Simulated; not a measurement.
# Pulling apart: 1-atom Pt bridge, between Pt (111) faces with pyramids

When does the contact break, and what does it conduct before?

Program: an electronic-structure code. Level of theory: DFT PBE, plane waves, PAW; relaxation of a junction, electrodes held but for their tips, in the first sound run; inputs show where later runs differ. Results are calculated unless marked as measured.

### Step 1. Set-up

The cell holds 63 atoms: 63 Pt. Cell: a = 8.422 Å, b = 8.422 Å, c = 25.361 Å, α = 90.0°, β = 90.0°, γ = 60.0°. Electrodes: Pt (111) 3x3 face with a four-atom pyramid; the apex atoms were set 5.053 Å apart. Regions: lower lead, 31 atoms (31 Pt); bridge, 1 atom (1 Pt); upper lead, 31 atoms (31 Pt). The structure is stacked along c, and the current runs across the ab planes.

### Step 2. Relaxation of the scattering region, displacement 0 Å

The bridge and the electrodes' tips relax, while 54 atoms stay at the lead's spacing, so that the ends still repeat as a lead.

Input file input.yaml:

```yaml
crystal:
  lattice:
    - [8.4216417639, 0.0, 0.0]
    - [4.210820882, 7.2933557091, 0.0]
    - [0.0, 0.0, 25.3608188969]
  atoms:
    - { symbol: Pt, position: [0.722222222, 0.722222222, 0.0] }
    - { symbol: Pt, position: [0.722222222, 0.055555556, 0.0] }
    - { symbol: Pt, position: [0.722222222, 0.388888889, 0.0] }
    - { symbol: Pt, position: [0.055555556, 0.722222222, 0.0] }
    - { symbol: Pt, position: [0.055555556, 0.055555556, 0.0] }
    - { symbol: Pt, position: [0.055555556, 0.388888889, 0.0] }
    - { symbol: Pt, position: [0.388888889, 0.722222222, 0.0] }
    - { symbol: Pt, position: [0.388888889, 0.055555556, 0.0] }
    - { symbol: Pt, position: [0.388888889, 0.388888889, 0.0] }
    - { symbol: Pt, position: [0.833333333, 0.833333333, 0.090378807] }
    - { symbol: Pt, position: [0.833333333, 0.166666667, 0.090378807] }
    - { symbol: Pt, position: [0.833333333, 0.5, 0.090378807] }
    - { symbol: Pt, position: [0.166666667, 0.833333333, 0.090378807] }
    - { symbol: Pt, position: [0.166666667, 0.166666667, 0.090378807] }
    - { symbol: Pt, position: [0.166666667, 0.5, 0.090378807] }
    - { symbol: Pt, position: [0.5, 0.833333333, 0.090378807] }
    - { symbol: Pt, position: [0.5, 0.166666667, 0.090378807] }
    - { symbol: Pt, position: [0.5, 0.5, 0.090378807] }
    - { symbol: Pt, position: [0.944444444, 0.944444444, 0.180757615] }
    - { symbol: Pt, position: [0.944444444, 0.277777778, 0.180757615] }
    - { symbol: Pt, position: [0.944444444, 0.611111111, 0.180757615] }
    - { symbol: Pt, position: [0.277777778, 0.944444444, 0.180757615] }
    - { symbol: Pt, position: [0.277777778, 0.277777778, 0.180757615] }
    - { symbol: Pt, position: [0.277777778, 0.611111111, 0.180757615] }
    - { symbol: Pt, position: [0.611111111, 0.944444444, 0.180757615] }
    - { symbol: Pt, position: [0.611111111, 0.277777778, 0.180757615] }
    - { symbol: Pt, position: [0.611111111, 0.611111111, 0.180757615] }
    - { symbol: Pt, position: [0.388888889, 0.388888889, 0.271136422] }
    - { symbol: Pt, position: [0.722222222, 0.388888889, 0.271136422] }
    - { symbol: Pt, position: [0.388888889, 0.722222222, 0.271136422] }
    - { symbol: Pt, position: [0.5, 0.5, 0.355188713] }
    - { symbol: Pt, position: [0.511874169, 0.5, 0.454810596] }
    - { symbol: Pt, position: [0.5, 0.5, 0.554432479] }
    - { symbol: Pt, position: [0.611111111, 0.611111111, 0.63848477] }
    - { symbol: Pt, position: [0.277777778, 0.611111111, 0.63848477] }
    - { symbol: Pt, position: [0.611111111, 0.277777778, 0.63848477] }
    - { symbol: Pt, position: [0.388888889, 0.388888889, 0.728863578] }
    - { symbol: Pt, position: [0.388888889, 0.722222222, 0.728863578] }
    - { symbol: Pt, position: [0.388888889, 0.055555556, 0.728863578] }
    - { symbol: Pt, position: [0.722222222, 0.388888889, 0.728863578] }
    - { symbol: Pt, position: [0.722222222, 0.722222222, 0.728863578] }
    - { symbol: Pt, position: [0.722222222, 0.055555556, 0.728863578] }
    - { symbol: Pt, position: [0.055555556, 0.388888889, 0.728863578] }
    - { symbol: Pt, position: [0.055555556, 0.722222222, 0.728863578] }
    - { symbol: Pt, position: [0.055555556, 0.055555556, 0.728863578] }
    - { symbol: Pt, position: [0.5, 0.5, 0.819242385] }
    - { symbol: Pt, position: [0.5, 0.833333333, 0.819242385] }
    - { symbol: Pt, position: [0.5, 0.166666667, 0.819242385] }
    - { symbol: Pt, position: [0.833333333, 0.5, 0.819242385] }
    - { symbol: Pt, position: [0.833333333, 0.833333333, 0.819242385] }
    - { symbol: Pt, position: [0.833333333, 0.166666667, 0.819242385] }
    - { symbol: Pt, position: [0.166666667, 0.5, 0.819242385] }
    - { symbol: Pt, position: [0.166666667, 0.833333333, 0.819242385] }
    - { symbol: Pt, position: [0.166666667, 0.166666667, 0.819242385] }
    - { symbol: Pt, position: [0.611111111, 0.611111111, 0.909621193] }
    - { symbol: Pt, position: [0.611111111, 0.944444444, 0.909621193] }
    - { symbol: Pt, position: [0.611111111, 0.277777778, 0.909621193] }
    - { symbol: Pt, position: [0.944444444, 0.611111111, 0.909621193] }
    - { symbol: Pt, position: [0.944444444, 0.944444444, 0.909621193] }
    - { symbol: Pt, position: [0.944444444, 0.277777778, 0.909621193] }
    - { symbol: Pt, position: [0.277777778, 0.611111111, 0.909621193] }
    - { symbol: Pt, position: [0.277777778, 0.944444444, 0.909621193] }
    - { symbol: Pt, position: [0.277777778, 0.277777778, 0.909621193] }
kpoints:
  mp_grid: { grid: [2, 2, 1] }
scf:
  occupations: { method: fermi_dirac, width: 0.1 }
hamiltonian:
  xc: pbe
relax:
  constraints:
    - { sites: [0, 1, 2, 3, 4, 5, 6, 7, 8, 9, 10, 11, 12, 13, 14, 15, 16, 17, 18, 19, 20, 21, 22, 23, 24, 25, 26, 36, 37, 38, 39, 40, 41, 42, 43, 44, 45, 46, 47, 48, 49, 50, 51, 52, 53, 54, 55, 56, 57, 58, 59, 60, 61, 62] }
  f_tol: 0.05
  max_steps: 45
```

Run with:

```console
dft run input.yaml --threads 16 --pin off --max-ram 61440MiB --backend cuda --events-out ev --progress --plain --runs-dir out --max-vram 78GiB
```

Numbers of over 12 decimals in the logs are rounded to 6 here.

Log:

```text
Engine: dft, aarch64-unknown-linux-gnu
Pseudopotentials: kind: paw
Pseudopotential: Pt, paw, valence charge 18, recommended cutoff 420 eV (normal), Pt.paw
Functional definition: PBE
  parameter kappa = 0.804
  parameter beta = 0.066725
  exchange = pbe_x(kappa = kappa, mu = beta*pi^2/3)
  correlation = pbe_c(beta = beta)
device memory: the entry about to start is reckoned to put 15.4 GiB on a device that reports 182.5 GiB free (of which the cap on the GPU budget leaves the run 78.0 GiB)
GPU FFT provider: cuFFT
GPU libraries: cuBLAS 13.8.1, cuFFT 12.4.0, cuSOLVER 12.3.2
GPU matrix products: emulated (plane waves: as basis.precision tells), large ones in fixed point in workspaces of 1.00 GiB
Crystal: 63 atoms, lattice volume = 1557.713 Å³
Basis set: ecut = 420 eV, 30415 PW (Γ), exchange–correlation on 120×120×360 points (8 copies of the dense FFT grid, shifted against one another)
Bands: 681, of which v1, the nominal top of the filled ones, is band 567 counted from 1 (566 counted from 0)
Symmetry: 2 space group operations
Space group: C2 (ITA 5), of the structure as read, at distance tolerance 1.2e-4 Å
k-points: 3 of 4
Non-local potential: Pt, projectors of the file, l = 0: 3, l = 1: 2, l = 2: 2, l = 3: 1
PAW form: soft (Blöchl's): semilocal exchange-correlation on the pseudo side does not see the compensation charge
PAW one-centre angular grid: Pt, 590 points (default); XC on 64 Gauss nodes
Initial density: superposition of atomic densities (neutral atoms: chi_scale 0, normalization atom), corrected by the library's trained network
Initial wavefunctions: pseudopotential atomic-orbital guess
GPU buffer pool allocated for 648000 grid points (all kernels)
GPU transforms: local potential and band sums: pruned to the plane-wave sphere, on 60×60×180
Functional: x = pbe(κ = 0.804, μ = 0.219515), c = pbe(β = 0.066725)
SCF iter   1: F=—  HF=-788934.266535 eV  |F-HF|=—  |Δ(HF+E_count)|=         —  Δρ=2.24e-2  dr2=1.75e2  ethr=1.77e-3  ⟨swp⟩=7.0  Hψ=7617  notcnv=0  defer=118
preconditioner: auto → LDOS  [metal: Δε(μ)=0.003 eV  Ē_g=7.260 eV  σ=0.100 eV  W_gap=0.01  n_scr=440 (ndim 8)  ℏωp=23.6 eV  f_vac=0.309  D(μ)=90.26/eV (n_scr^D=920)  β→1.0]
SCF iter   2: F=—  HF=-788933.267976 eV  |F-HF|=—  |Δ(HF+E_count)|=   9.99e-1  Δρ=2.60e-2  dr2=8.39e1  ethr=1.77e-3  ⟨swp⟩=2.0  Hψ=2415  notcnv=0  defer=177
SCF iter   3: F=—  HF=-788932.855104 eV  |F-HF|=—  |Δ(HF+E_count)|=   4.13e-1  Δρ=4.54e-3  dr2=2.05e0  ethr=1.77e-3  ⟨swp⟩=1.0  Hψ=1854  notcnv=0  defer=177
SCF iter   4: F=—  HF=-788932.891506 eV  |F-HF|=—  |Δ(HF+E_count)|=   3.64e-2  Δρ=4.28e-3  dr2=1.42e0  ethr=1.80e-4  ⟨swp⟩=1.3  Hψ=1855  notcnv=0  defer=186
SCF iter   5: F=—  HF=-788932.892814 eV  |F-HF|=—  |Δ(HF+E_count)|=   1.31e-3  Δρ=3.01e-3  dr2=8.74e-1  ethr=1.26e-4  ⟨swp⟩=1.0  Hψ=1854  notcnv=0  defer=186
SCF iter   6: F=—  HF=-788932.882620 eV  |F-HF|=—  |Δ(HF+E_count)|=   1.02e-2  Δρ=1.58e-3  dr2=1.62e-1  ethr=7.71e-5  ⟨swp⟩=1.3  Hψ=2020  notcnv=0  defer=176
SCF iter   7: F=—  HF=-788932.864524 eV  |F-HF|=—  |Δ(HF+E_count)|=   1.81e-2  Δρ=8.85e-4  dr2=5.26e-2  ethr=1.43e-5  ⟨swp⟩=1.3  Hψ=2023  notcnv=0  defer=168
SCF iter   8: F=—  HF=-788932.859650 eV  |F-HF|=—  |Δ(HF+E_count)|=   4.87e-3  Δρ=3.62e-4  dr2=7.25e-3  ethr=4.64e-6  ⟨swp⟩=2.0  Hψ=2722  notcnv=0  defer=168
SCF iter   9: F=—  HF=-788932.859334 eV  |F-HF|=—  |Δ(HF+E_count)|=   3.16e-4  Δρ=2.05e-4  dr2=2.99e-3  ethr=6.39e-7  ⟨swp⟩=1.7  Hψ=1879  notcnv=0  defer=168
SCF iter  10: F=—  HF=-788932.859258 eV  |F-HF|=—  |Δ(HF+E_count)|=   7.62e-5  Δρ=1.07e-4  dr2=8.50e-4  ethr=2.64e-7  ⟨swp⟩=1.7  Hψ=1883  notcnv=0  defer=168
SCF iter  11: F=-788932.859202 eV  HF=-788932.859232 eV  |F-HF|=2.94e-5  |Δ(HF+E_count)|=   2.62e-5  Δρ=2.02e-5  dr2=3.10e-5  ethr=5.51e-9  ⟨swp⟩=3.0  Hψ=7117  notcnv=0
SCF 1 converged in 11 iterations: F = -788932.859202 eV  dr2 = 3.10e-5
  greatest PAW one-centre occupation: 1.000 electrons in one spin orbital (limit 2), on the Pt atom at site 59 (counted from 0), in its partial waves of l = 0
relax step   1: F+E_penalty+E_count = -788932.85920221 eV  Δ(F+E_penalty+E_count) = +0.000e0 eV  max|allowed force component| = 9.323e-1 eV/Å  Δτ_max = 0.0000 Å  (11 SCF iters, dr2 threshold 6.25e-5 eV, accepted)
device memory: the entry about to start is reckoned to put 14.5 GiB (of the 15.4 GiB reckoned in all, the device holds 0.9 GiB already) on a device that reports 181.5 GiB free (of which the cap on the GPU budget leaves the run 77.0 GiB)
GPU FFT provider: cuFFT
GPU libraries: cuBLAS 13.8.1, cuFFT 12.4.0, cuSOLVER 12.3.2
GPU matrix products: emulated (plane waves: as basis.precision tells), large ones in fixed point in workspaces of 1.00 GiB
Initial density: handed on by an earlier stage of this run
Initial wavefunctions: those handed on with the density
GPU buffer pool allocated for 648000 grid points (all kernels)
GPU transforms: local potential and band sums: pruned to the plane-wave sphere, on 60×60×180
SCF iter   1: F=—  HF=-788933.989530 eV  |F-HF|=—  |Δ(HF+E_count)|=         —  Δρ=2.79e-2  dr2=8.71e1  ethr=3.10e-3  ⟨swp⟩=4.3  Hψ=4092  notcnv=0  defer=175
preconditioner: auto → LDOS  [metal: Δε(μ)=0.045 eV  Ē_g=7.380 eV  σ=0.100 eV  W_gap=0.11  n_scr=440 (ndim 8)  ℏωp=23.6 eV  f_vac=0.316  D(μ)=103.19/eV (n_scr^D=1118)  β→1.0]
SCF iter   2: F=—  HF=-788933.029859 eV  |F-HF|=—  |Δ(HF+E_count)|=   9.60e-1  Δρ=9.43e-3  dr2=1.08e0  ethr=3.10e-3  ⟨swp⟩=2.0  Hψ=2374  notcnv=0  defer=178
SCF iter   3: F=—  HF=-788932.993367 eV  |F-HF|=—  |Δ(HF+E_count)|=   3.65e-2  Δρ=5.29e-3  dr2=5.12e-1  ethr=9.55e-5  ⟨swp⟩=3.0  Hψ=4169  notcnv=0  defer=183
SCF iter   4: F=—  HF=-788932.944076 eV  |F-HF|=—  |Δ(HF+E_count)|=   4.93e-2  Δρ=1.37e-3  dr2=8.29e-2  ethr=4.51e-5  ⟨swp⟩=2.0  Hψ=2890  notcnv=0  defer=183
SCF iter   5: F=—  HF=-788932.957398 eV  |F-HF|=—  |Δ(HF+E_count)|=   1.33e-2  Δρ=8.48e-4  dr2=2.46e-2  ethr=7.31e-6  ⟨swp⟩=2.0  Hψ=2812  notcnv=0  defer=183
SCF iter   6: F=—  HF=-788932.935677 eV  |F-HF|=—  |Δ(HF+E_count)|=   2.17e-2  Δρ=4.18e-4  dr2=6.45e-3  ethr=2.17e-6  ⟨swp⟩=3.0  Hψ=3013  notcnv=0  defer=183
SCF iter   7: F=—  HF=-788932.935334 eV  |F-HF|=—  |Δ(HF+E_count)|=   3.44e-4  Δρ=1.41e-4  dr2=5.95e-4  ethr=5.69e-7  ⟨swp⟩=2.0  Hψ=2842  notcnv=0  defer=183
SCF iter   8: F=—  HF=-788932.935313 eV  |F-HF|=—  |Δ(HF+E_count)|=   2.05e-5  Δρ=5.00e-5  dr2=1.07e-4  ethr=5.25e-8  ⟨swp⟩=2.0  Hψ=2874  notcnv=0  defer=183
SCF iter   9: F=-788932.935288 eV  HF=-788932.935317 eV  |F-HF|=2.97e-5  |Δ(HF+E_count)|=   4.22e-6  Δρ=2.85e-5  dr2=3.39e-5  ethr=4.79e-9  ⟨swp⟩=3.0  Hψ=7347  notcnv=0
SCF 2 converged in 9 iterations: F = -788932.935288 eV  dr2 = 3.39e-5
[...]
SCF 5 converged in 4 iterations: F = -788933.283015 eV  dr2 = 1.21e-8
relax step   5: F+E_penalty+E_count = -788933.28301512 eV  Δ(F+E_penalty+E_count) = -4.444e-7 eV  max|allowed force component| = 4.553e-2 eV/Å  Δτ_max = 0.0000 Å  (4 SCF iters, accepted)
SCF converged after 4 iterations
Free energy (F): -788933.283015 eV
Harris-Foulkes:  -788933.283015 eV  (|F-HF|=1.09e-8)
Internal energy: -788929.777362 eV  (E = F + TS)
E sigma→0 (E₀):  -788931.530189 eV
Entropy (-TS):   -3.505653 eV (-55.645 meV/atom)
Fermi energy:    11.924652 eV
--- Per-component energies (eV) ---
  E_band       = -20613.446121
  E_kinetic    = 40088.714478
  E_local      = -1027136.677979  (includes V_loc(G=0)·N_el)
  E_nonlocal   = 12604.193529
  E_hartree    = 495509.050068
  E_xc         = -16442.870077
  E_vxc        = -19009.767579  (∫ρ·V_xc dr)
  E_paw        = -595602.287774  (= ΣΔE_a)
  E_vpaw       = -18178.042210  (= ΣTr[D̂ρ^β])
  E_aug_tail   = 0.012670  (compensation charges beyond the density's cutoff)
  E_ewald      = 302050.087723
  E_smearing   = -3.505653  (= −TS)
  E_closure    = -0.000000  (closes the sum)
  Σ components = -788933.283015   (vs F -788933.283015, Δ=0.00e0)
--- Forces (eV/Å), atoms counted from 1 ---
  atom   1  Pt     0.01649596     0.01189860     0.03048129
  atom   2  Pt    -0.00383568    -0.01807756     0.02539437
  atom   3  Pt     0.03716565    -0.02352404    -0.02211340
  atom   4  Pt    -0.02172364     0.01028054     0.01930348
  atom   5  Pt     0.00648409     0.00365699    -0.04686678
  atom   6  Pt     0.00205840    -0.00460660    -0.05016459
  atom   7  Pt    -0.00058381     0.04574111    -0.02315986
  atom   8  Pt    -0.00556053     0.00510143    -0.04927819
  atom   9  Pt    -0.03626570    -0.02188332    -0.02304843
  atom  10  Pt    -0.00041279    -0.00224164    -0.11341608
  atom  11  Pt    -0.10081075     0.04989760     0.02080847
  atom  12  Pt    -0.09369488     0.06386209     0.01803314
  atom  13  Pt    -0.00769397    -0.11060062     0.02203632
  atom  14  Pt     0.01095737    -0.00022773     0.09362819
  atom  15  Pt     0.08610666     0.06777623     0.02044899
  atom  16  Pt     0.00949511    -0.11883784     0.01316882
  atom  17  Pt     0.10729517     0.04373000     0.01505135
  atom  18  Pt    -0.00111119     0.00084789    -0.38836643
  atom  19  Pt    -0.10127494    -0.05982540     0.11939767
  atom  20  Pt     0.21556374    -0.12678012     0.75619272
  atom  21  Pt     0.00238370     0.11912864     0.11818314
  atom  22  Pt    -0.01027368     0.26821009     0.74590767
  atom  23  Pt    -0.25059007    -0.13601078     0.73805127
  atom  24  Pt    -0.73610420     0.42782377    -0.14163281
  atom  25  Pt     0.10512559    -0.05913749     0.11935706
  atom  26  Pt     0.00613087    -0.85565896    -0.12500109
  atom  27  Pt     0.74518828     0.42653409    -0.11159203
  atom  28  Pt    -0.04232776    -0.03943734    -0.04552986
  atom  29  Pt     0.02606913    -0.01858342     0.01949453
  atom  30  Pt     0.01101530     0.04295631    -0.00391002
  atom  31  Pt     0.02826900     0.01159733     0.02157411
  atom  32  Pt    -0.00708978     0.00000000     0.00000000
  atom  33  Pt     0.02826900    -0.01159733    -0.02157411
  atom  34  Pt     0.02606913     0.01858342    -0.01949453
  atom  35  Pt    -0.04232776     0.03943734     0.04552986
  atom  36  Pt     0.01101530    -0.04295631     0.00391002
  atom  37  Pt    -0.73610420    -0.42782377     0.14163281
  atom  38  Pt     0.00613087     0.85565896     0.12500109
  atom  39  Pt    -0.10127494     0.05982540    -0.11939767
  atom  40  Pt     0.74518828    -0.42653409     0.11159203
[...]
atom  52  Pt     0.08610666    -0.06777623    -0.02044899
  atom  53  Pt     0.10729517    -0.04373000    -0.01505135
  atom  54  Pt    -0.00041279     0.00224164     0.11341608
  atom  55  Pt     0.03716565     0.02352404     0.02211340
  atom  56  Pt     0.00648409    -0.00365699     0.04686678
  atom  57  Pt    -0.00058381    -0.04574111     0.02315986
  atom  58  Pt     0.00205840     0.00460660     0.05016459
  atom  59  Pt    -0.00556053    -0.00510143     0.04927819
  atom  60  Pt     0.01649596    -0.01189860    -0.03048129
  atom  61  Pt    -0.03626570     0.02188332     0.02304843
  atom  62  Pt    -0.00383568     0.01807756    -0.02539437
  atom  63  Pt    -0.02172364    -0.01028054    -0.01930348
  max |Σ_I F_I| component: 8.91e-6 eV/Å
--- Relaxed structure (5 steps of the walk, 5 accepted, 0 SCFs on fresh bases) ---
  F+E_penalty+E_count = -788933.28301512 eV   max|allowed force component| = 4.553e-2 eV/Å
  atoms:
    - { symbol: Pt, position: [0.722222, 0.722222, -2.142857062427593e-10] }
    - { symbol: Pt, position: [0.722222222, 0.055556, -2.142857062427593e-10] }
    - { symbol: Pt, position: [0.722222222, 0.388889, -2.142857062427593e-10] }
    - { symbol: Pt, position: [0.055556, 0.722222, -2.142857062427593e-10] }
    - { symbol: Pt, position: [0.055556, 0.055556, -2.142857062427593e-10] }
    - { symbol: Pt, position: [0.055556, 0.388889, -2.142857062427593e-10] }
    - { symbol: Pt, position: [0.388888889, 0.722222222, -2.142857062427593e-10] }
    - { symbol: Pt, position: [0.388889, 0.055556, -2.142857062427593e-10] }
    - { symbol: Pt, position: [0.388888889, 0.388889, -2.142857062427593e-10] }
    - { symbol: Pt, position: [0.833333, 0.833333, 0.090379] }
    - { symbol: Pt, position: [0.833333333, 0.166666667, 0.090379] }
    - { symbol: Pt, position: [0.833333, 0.5, 0.090379] }
    - { symbol: Pt, position: [0.166667, 0.833333, 0.090379] }
    - { symbol: Pt, position: [0.166667, 0.166666667, 0.090379] }
    - { symbol: Pt, position: [0.166666667, 0.500000, 0.090379] }
    - { symbol: Pt, position: [0.5, 0.833333, 0.090379] }
    - { symbol: Pt, position: [0.5, 0.166667, 0.090379] }
    - { symbol: Pt, position: [0.500000, 0.5, 0.090379] }
    - { symbol: Pt, position: [0.9444444445, 0.944444, 0.180758] }
    - { symbol: Pt, position: [0.944444444, 0.277778, 0.180758] }
    - { symbol: Pt, position: [0.944444, 0.611111, 0.180758] }
    - { symbol: Pt, position: [0.277778, 0.944444, 0.180758] }
    - { symbol: Pt, position: [0.277778, 0.277777778, 0.180758] }
    - { symbol: Pt, position: [0.277778, 0.611111, 0.180758] }
    - { symbol: Pt, position: [0.611111, 0.944444, 0.180758] }
    - { symbol: Pt, position: [0.611111111, 0.277777778, 0.180758] }
    - { symbol: Pt, position: [0.611111111, 0.611111, 0.180758] }
    - { symbol: Pt, position: [0.393799, 0.393442, 0.267310] }
    - { symbol: Pt, position: [0.712582, 0.393767, 0.267625] }
    - { symbol: Pt, position: [0.393895, 0.712714, 0.267449] }
    - { symbol: Pt, position: [0.498865, 0.500255, 0.353869] }
    - { symbol: Pt, position: [0.535182, 0.500000, 0.454811] }
    - { symbol: Pt, position: [0.499119, 0.499745, 0.555752] }
    - { symbol: Pt, position: [0.606349, 0.606233, 0.641996] }
    - { symbol: Pt, position: [0.287241, 0.606558, 0.642311] }
    - { symbol: Pt, position: [0.606610, 0.287286, 0.642173] }
    - { symbol: Pt, position: [0.388888889, 0.388889, 0.728864] }
    - { symbol: Pt, position: [0.388888889, 0.722222222, 0.728864] }
    - { symbol: Pt, position: [0.388889, 0.055556, 0.728864] }
    - { symbol: Pt, position: [0.722222222, 0.388889, 0.728864] }
[...]
- { symbol: Pt, position: [0.166666667, 0.500000, 0.819242] }
    - { symbol: Pt, position: [0.166667, 0.833333, 0.819242] }
    - { symbol: Pt, position: [0.166667, 0.166666667, 0.819242] }
    - { symbol: Pt, position: [0.611111111, 0.611111, 0.909621] }
    - { symbol: Pt, position: [0.611111, 0.944444, 0.909621] }
    - { symbol: Pt, position: [0.611111111, 0.277777778, 0.909621] }
    - { symbol: Pt, position: [0.944444, 0.611111, 0.909621] }
    - { symbol: Pt, position: [0.9444444445, 0.944444, 0.909621] }
    - { symbol: Pt, position: [0.944444444, 0.277778, 0.909621] }
    - { symbol: Pt, position: [0.277778, 0.611111, 0.909621] }
    - { symbol: Pt, position: [0.277778, 0.944444, 0.909621] }
    - { symbol: Pt, position: [0.277778, 0.277777778, 0.909621] }
```

The job ended after 5.4 s (1 × NVIDIA GB200 with 16 threads of Arm Neoverse V2, shared host; peak memory 1.5 GiB).

Step by step:

```csv
step,energy less that of the first step (eV),largest force component (eV/Å)
1,0.0000,0.9323
2,-0.0761,1.4958
3,-0.4110,0.2187
4,-0.4238,0.0454
5,-0.4238,0.0455
```

Forces are held to the 2 operations that the run works with; a distortion that breaks them can't arise in this run.

The atoms that moved most (Å):

```csv
atom,dx,dy,dz,length
Pt32,0.196,0.000,0.000,0.196
Pt35,0.061,-0.033,0.097,0.119
Pt28,0.061,0.033,-0.097,0.119
Pt36,0.002,0.069,0.094,0.116
Pt30,0.002,-0.069,-0.094,0.116
Pt34,-0.061,-0.036,0.089,0.113
Pt29,-0.061,0.036,-0.089,0.113
Pt33,-0.008,-0.002,0.033,0.035
```

Numbers from this step:

* energy at zero smearing: -788931.5302 eV

The largest force component on a free atom ends at 0.046 eV/Å, under the limit of 0.05. The apex atoms end 5.12 Å apart, and their nearest bridge atoms lie at 2.58 Å (Pt–Pt) and 2.58 Å (Pt–Pt).

(Continued in part 2 of 6.)

[Logs are printed without paths, hosts, clocks, repeated set-up lines and the standing remarks that a program may print on its own settings, such as how far it seeks lower states.]

[Hosts, paths, dates, database ids (printed as entryN), source tags and the programs' standing remarks are cut or masked in the printed files.]
